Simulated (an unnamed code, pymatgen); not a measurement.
# Powder indexing, worked

The list is the powder pattern of one crystalline phase, taken with neutrons of λ = 1.1545 Å. Its formula is Ni3RhC. Its calculated density is 9.27 g/cm³.

The pattern is calculated, not measured: kinematic powder neutron diffraction, constant wavelength, bound coherent scattering lengths of natural elements, Lorentz factor 1/(sin² θ cos θ), nuclear scattering alone (pymatgen; isotropic B of 0.27 Å² (Rh), 0.39 Å² (Ni) and 0.4 Å² (C)). Listed are lines of intensity 0.5 or more between 1° and 115°.

| 2θ (°) | I |
| --- | --- |
| 17.777 | 25.9 |
| 25.243 | 1.1 |
| 31.046 | 85.6 |
| 36.001 | 99.8 |
| 40.425 | 20.4 |
| 44.479 | 0.7 |
| 51.828 | 100.0 |
| 55.231 | 14.1 |
| 61.655 | 70.8 |
| 64.721 | 44.9 |
| 67.711 | 7.8 |
| 70.638 | 0.7 |
| 76.347 | 25.7 |
| 79.147 | 12.0 |
| 84.676 | 42.9 |
| 87.418 | 84.7 |
| 90.155 | 9.9 |
| 98.392 | 74.0 |
| 101.169 | 5.4 |
| 103.972 | 0.7 |
| 106.810 | 45.0 |
| 112.624 | 12.0 |

Q: What are the crystal system, the lattice parameters and the possible space groups?

Take 1/d² = (2 sin θ/λ)² for each line. The values are whole multiples N of one number, 0.071647 Å⁻², so the metric is cubic with N = h² + k² + l².

| 2θ (°) | 1/d² (Å⁻²) | N | hkl | a = d√N (Å) |
| --- | --- | --- | --- | --- |
| 17.777 | 0.07165 | 1 | 100 | 3.7360 |
| 25.243 | 0.14329 | 2 | 110 | 3.7360 |
| 31.046 | 0.21494 | 3 | 111 | 3.7359 |
| 36.001 | 0.28659 | 4 | 200 | 3.7359 |
| 40.425 | 0.35824 | 5 | 210 | 3.7359 |
| 44.479 | 0.42989 | 6 | 211 | 3.7359 |
| 51.828 | 0.57316 | 8 | 220 | 3.7360 |
| 55.231 | 0.64482 | 9 | 221, 300 | 3.7360 |
| 61.655 | 0.78810 | 11 | 311 | 3.7360 |
| 64.721 | 0.85976 | 12 | 222 | 3.7360 |
| 67.711 | 0.93141 | 13 | 320 | 3.7360 |
| 70.638 | 1.00305 | 14 | 321 | 3.7360 |
| 76.347 | 1.14634 | 16 | 400 | 3.7360 |
| 79.147 | 1.21799 | 17 | 410, 322 | 3.7360 |
| 84.676 | 1.36129 | 19 | 331 | 3.7360 |
| 87.418 | 1.43292 | 20 | 420 | 3.7360 |
| 90.155 | 1.50458 | 21 | 421 | 3.7360 |
| 98.392 | 1.71951 | 24 | 422 | 3.7360 |
| 101.169 | 1.79118 | 25 | 430, 500 | 3.7359 |
| 103.972 | 1.86282 | 26 | 431, 510 | 3.7360 |
| 106.810 | 1.93447 | 27 | 511, 333 | 3.7359 |
| 112.624 | 2.07774 | 29 | 432, 520 | 3.7360 |

Cell: a = 3.7360 Å; volume 52.1 Å³.

In the true structure no condition holds for general hkl: the lattice is primitive. The space group sets no further condition on zones or rows. Absences alone leave P23, Pm-3, P432, P-43m and Pm-3m; intensities must choose among them.

Z = ρV/(1.6605 M) = 9.27 × 52.1/(1.6605 × 291.00) = 1.00, so Z = 1.

The structure behind the pattern is Ni₃RhC in Pm-3m (no. 221):

| site | atom | x | y | z |
| --- | --- | --- | --- | --- |
| 1b | Rh | 1/2 | 1/2 | 1/2 |
| 3d | Ni | 0 | 0 | 1/2 |
| 1a | C | 0 | 0 | 0 |

A made-up structure: cell and coordinates come from a PBEsol relaxation of a made-up starting structure.

Wall times of the underlying runs (Ni3RhC), all on 4 threads of Intel Xeon Platinum 8488C (Sapphire Rapids), shared host:

| program | run | level | atoms | k-mesh | cutoff | wall time |
| --- | --- | --- | --- | --- | --- | --- |
| pymatgen | neutron powder pattern | – | – | – | – | 1.2 s |
| unnamed code | cell relaxation | PBEsol, spin-polarised | 5 | 8×8×8 | 420 eV | 23 s |

[A formula made up here can match a known compound.]
